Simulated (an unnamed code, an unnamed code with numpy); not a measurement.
# Ga4Sb3As (ordered alloy, x = 0.75, cubic ordering, run in its primitive cell, cell built by hand): band edges, effective masses and transport, part 2 of 2

Aim: where do the bands of Ga4Sb3As (ordered alloy, x = 0.75, cubic ordering, run in its primitive cell, cell built by hand) have their extrema, how heavy are electrons and holes, and what Seebeck coefficient follows?

unnamed code; DFT r2SCAN, scalar-relativistic, plane waves, PAW; PAW set soft_1.

So far, gap on the ground-state mesh (eV): step 2 (a first look on a coarse mesh) 0.214; step 3 (relaxing the structure) 0.127; step 4 (tighter thresholds) 0.128; step 6 (effective masses) 0.128.

The structure was built from a prototype and need not be the compound's stable phase.

**7. Transport from the interpolated bands (continued)**

Rigid bands, constant relaxation time; rows that the mesh does not resolve are left out; x, y and z agree. Transport, by row, the first 40 of 42 rows:

```csv
T (K),"doping (cm^-3, + holes)",mu - E_VBM (eV),S x (uV/K),sigma/tau x (1/(Ω m s)),kappa_e/tau x (W/(m K s)),S² sigma/tau x (W/(m K² s)),"R_H, B along z (cm³/C)",Lorenz number (1e-8 V²/K²),conductivity mass (m_e),minority/majority carriers,mean S with tau ~ 1/DOS (uV/K)
300,-1.00e21,1.093,-26.2,8.33e19,6.27e14,5.71e10,-0.00495,2.51,0.338,5.70e-21,6
300,-3.00e20,0.7809,-27.5,3.14e19,2.36e14,2.38e10,-0.0199,2.5,0.269,3.40e-15,-0.5
300,-1.00e20,0.5391,-27.4,1.40e19,9.94e13,1.05e10,-0.0763,2.38,0.202,1.20e-10,-3.8
300,-1.00e18,0.1323,-203.6,2.19e17,3.01e12,9.07e9,-5.35,4.59,-,0.074,-186.3
300,1.00e18,0.0639,317,1.14e17,4.77e12,1.15e10,3.66,13.9,-,0.091,-157.7
300,3.00e18,0.0369,365.3,2.66e17,3.44e12,3.55e10,2.66,4.3,0.321,0.012,97.7
300,1.00e19,0.0034,292.3,8.41e17,5.83e12,7.19e10,0.864,2.31,0.335,9.80e-4,168
300,3.00e19,-0.0316,214.7,2.44e18,1.47e13,1.12e11,0.273,2.01,0.347,8.50e-5,132.3
300,1.00e20,-0.0825,130.3,7.95e18,4.48e13,1.35e11,0.0733,1.88,0.354,3.50e-6,103.4
300,3.00e20,-0.1716,59.8,2.33e19,1.62e14,8.32e10,0.0221,2.31,0.363,3.80e-8,34
300,1.00e21,-0.3477,42.7,7.16e19,5.30e14,1.30e11,0.00589,2.47,0.394,1.20e-11,16.2
600,-1.00e21,1.078,-47.3,8.26e19,1.27e15,1.85e11,-0.00496,2.56,0.341,4.70e-11,14.8
600,-3.00e20,0.7693,-48.1,3.14e19,4.80e14,7.28e10,-0.02,2.54,0.269,6.20e-8,5.6
600,-1.00e20,0.5269,-60.5,1.35e19,1.94e14,4.94e10,-0.0751,2.39,0.209,2.00e-5,-11
600,-3.00e19,0.334,-102.3,4.79e18,6.83e13,5.02e10,-0.236,2.37,0.177,0.0028,-46
600,-1.00e19,0.2232,-134.7,1.89e18,4.42e13,3.42e10,-0.574,3.91,-,0.067,-98
600,-3.00e18,0.1653,-91.2,1.09e18,5.94e13,9.04e9,-0.802,9.11,-,0.42,-140.5
600,-1.00e18,0.1479,-45.1,9.59e17,6.71e13,1.95e9,-0.743,11.7,-,0.75,-152.9
600,-1.00e17,0.1404,-18.5,9.22e17,7.01e13,3.17e8,-0.678,12.7,-,0.97,-157.6
600,1.00e17,0.1387,-12.3,9.15e17,7.07e13,1.38e8,-0.66,12.9,-,0.97,-158.5
600,1.00e18,0.1315,17.1,8.93e17,7.31e13,2.62e8,-0.569,13.6,-,0.76,-162.3
600,3.00e18,0.1167,83.8,8.85e17,7.56e13,6.22e9,-0.33,14.2,-,0.45,-166.8
600,1.00e19,0.0781,233.2,1.13e18,6.65e13,6.16e10,0.201,9.78,-,0.12,-141
600,3.00e19,0.0224,269.8,2.50e18,5.22e13,1.82e11,0.209,3.49,0.344,0.016,19
600,1.00e20,-0.055,195.9,7.85e18,9.83e13,3.01e11,0.0698,2.09,0.36,0.0011,119.8
600,3.00e20,-0.157,121,2.29e19,3.09e14,3.35e11,0.0221,2.25,0.37,5.10e-5,70.3
600,1.00e21,-0.337,76.5,7.20e19,1.01e15,4.22e11,0.00603,2.35,0.391,4.70e-7,36
900,-3.00e20,0.749,-73.8,3.10e19,7.41e14,1.69e11,-0.0203,2.65,0.272,2.40e-5,5.5
900,-1.00e20,0.5059,-92.6,1.30e19,2.96e14,1.12e11,-0.0735,2.52,0.216,0.0017,-22.3
900,-3.00e19,0.3144,-122.3,4.98e18,1.70e14,7.44e10,-0.21,3.8,-,0.061,-70.1
900,-1.00e19,0.2265,-82.1,3.00e18,2.19e14,2.02e10,-0.285,8.1,-,0.38,-104.9
900,-3.00e18,0.1945,-31.3,2.62e18,2.50e14,2.56e9,-0.258,10.6,-,0.75,-117.9
900,-1.00e18,0.1858,-12.9,2.56e18,2.58e14,4.23e8,-0.241,11.2,-,0.91,-121.1
900,-1.00e17,0.1819,-4.2,2.54e18,2.61e14,44300000,-0.231,11.4,-,0.99,-122.5
900,1.00e17,0.1811,-2.2,2.53e18,2.62e14,12500000,-0.229,11.5,-,0.99,-122.8
900,1.00e18,0.1773,6.7,2.51e18,2.64e14,1.12e8,-0.219,11.7,-,0.91,-124
900,3.00e18,0.1691,26.9,2.48e18,2.70e14,1.80e9,-0.194,12.1,-,0.76,-126.4
900,1.00e19,0.1428,96.1,2.51e18,2.78e14,2.32e10,-0.0982,12.3,-,0.42,-131.1
900,3.00e19,0.0871,214.1,3.26e18,2.47e14,1.50e11,0.0603,8.41,-,0.12,-111.9
900,1.00e20,-0.01,234.4,7.93e18,2.21e14,4.36e11,0.0595,3.1,0.36,0.012,29.8
```

Mean of the diagonal. Table of Seebeck coefficient by p-type doping:

```csv
p-type doping (cm^-3),300 K (μV/K),600 K (μV/K),900 K (μV/K)
1.0e17,-,-12.3,-2.2
1.0e18,317,17.1,6.7
3.0e18,365,83.8,26.9
1.0e19,292,233,96.1
3.0e19,215,270,214
1.0e20,130,196,234
3.0e20,59.8,121,170
1.0e21,42.7,76.5,106
```

The density of states has structure finer than the step of the table below, so its rows give means over 0.1 eV, whole bins alone (the curve runs from -1.5 to 1.62 eV). Peaks (eV: height): -1.44: 4.56, -1.16: 4.7, -0.94: 6.11, 1.56: 3.85.

Density of states against energy, zero at the valence-band maximum; means over each step:

```csv
energy (eV),density of states (states/eV/cell)
-1.4,4.02
-1.3,3.78
-1.2,4.00
-1.1,3.40
-1.0,4.55
-0.9,4.27
-0.8,2.38
-0.7,1.87
-0.6,1.69
-0.5,1.62
-0.4,1.51
-0.3,1.03
-0.2,0.601
-0.1,0.476
0.0,0.0497
0.1,0.00145
0.2,0.0190
0.3,0.0423
0.4,0.0663
0.5,0.0970
0.6,0.140
0.7,0.204
0.8,0.293
0.9,0.390
1.0,0.561
1.1,0.865
1.2,1.48
1.3,2.00
1.4,2.47
1.5,3.16
```

The hot, lightly doped rows show conduction by both carriers. Its onset is set by the gap, which a semilocal level does not get right.

Settings: bands on 8×8×8 points, 274 star functions (5 a point), sums on 55×55×55; no shift of the gap.

The thermal density-of-states mass of electrons, 0.13 mₑ, agrees with 0.13 mₑ from the curvature and the valley count.

**8. Summary of results**

| Quantity | Value |
| --- | --- |
| gap | 0.128 eV, indirect |
| valence-band maximum | Γ |
| conduction-band minimum | R |
| electron masses (mₑ) | 0.13, 0.13, 0.13 |
| hole masses along [100], from the top branch down (mₑ) | 0.279, 0.279, 0.0202 |
| hole masses along [111], from the top branch down (mₑ) | 0.644, 0.644, 0.0187 |
| Seebeck coefficient at 300 K, p-type 1e19 cm⁻³ (x, y, z) | 292, 292, 292 µV/K |

Ga4Sb3As (ordered alloy, x = 0.75, cubic ordering, run in its primitive cell, cell built by hand) has an indirect gap of 0.13 eV at this level, from Γ to R. The conduction valley is nearly isotropic. A second conduction valley lies only 0.170 eV higher and fills at high doping or temperature. The valence top is 3-fold degenerate, so holes have several branches whose masses depend on direction. Spin–orbit coupling, left out here, would split a branch off, which lowers the hole density of states and the p-type Seebeck coefficient. At 1e20 cm⁻³ and 300 K the power factor over τ is larger for holes, by a factor of 13; equal relaxation times are assumed, which favours heavy bands. At low doping and high temperature, carriers excited across this gap cut the Seebeck coefficient and raise the Lorenz number. Semilocal functionals usually give gaps that are too small, and light masses that are too light along with them. Spin–orbit coupling is left out, which can shift and split bands of the heavier elements. The PAW files were made for PBE, whichever functional acts on the valence electrons. One small ordered cell stands for the alloy; a random alloy has other splittings and another bowing.

Measured cost of this study's runs, whether or not they are used above (unnamed code, Ga4Sb3As, 8 atoms), all on 4 threads of Intel Xeon at 2.50GHz (Skylake/Cascade Lake), shared host:

| run | level | k-mesh | cutoff | dense mesh | runs | wall time |
| --- | --- | --- | --- | --- | --- | --- |
| SCF | r2SCAN | 4×4×4 | 500 eV | – | 1 | 15 s |
| cell relaxation | r2SCAN | 6×6×6 | 500 eV | – | 2 | 83 s to 2.3 min each |
| SCF, dense-mesh levels and bands, from a saved state | r2SCAN | 6×6×6 | 500 eV | 8×8×8 | 1 | 68 s |
| SCF and states at listed k-points, from a saved state | r2SCAN | 6×6×6 | 500 eV | – | 1 | 2.8 min |
| SCF | r2SCAN, spin-orbit | 6×6×6 | 500 eV | – | 1 | 4.2 min |
| SCF, dense-mesh levels and bands, from a saved state | r2SCAN, spin-orbit | 6×6×6 | 500 eV | 8×8×8 | 1 | 8.3 min |
| SCF | PBEsol | 6×6×6 | 420 eV | – | 1 | 17 s |
| SCF, dense-mesh levels and bands, from a saved state | PBEsol | 6×6×6 | 420 eV | 8×8×8 | 1 | 42 s |

Each time is that of one step. Some steps read the files of earlier runs, which need not all be listed here.

[Launcher and loader lines and one remark on files are left out of these logs.]

[Logs are printed without paths, hosts, clocks, repeated set-up lines and the standing remarks that a program may print on its own settings, such as how far it seeks lower states.]

[Hosts, paths, dates, database ids (printed as entryN), source tags and the programs' standing remarks are cut or masked in the printed files.]
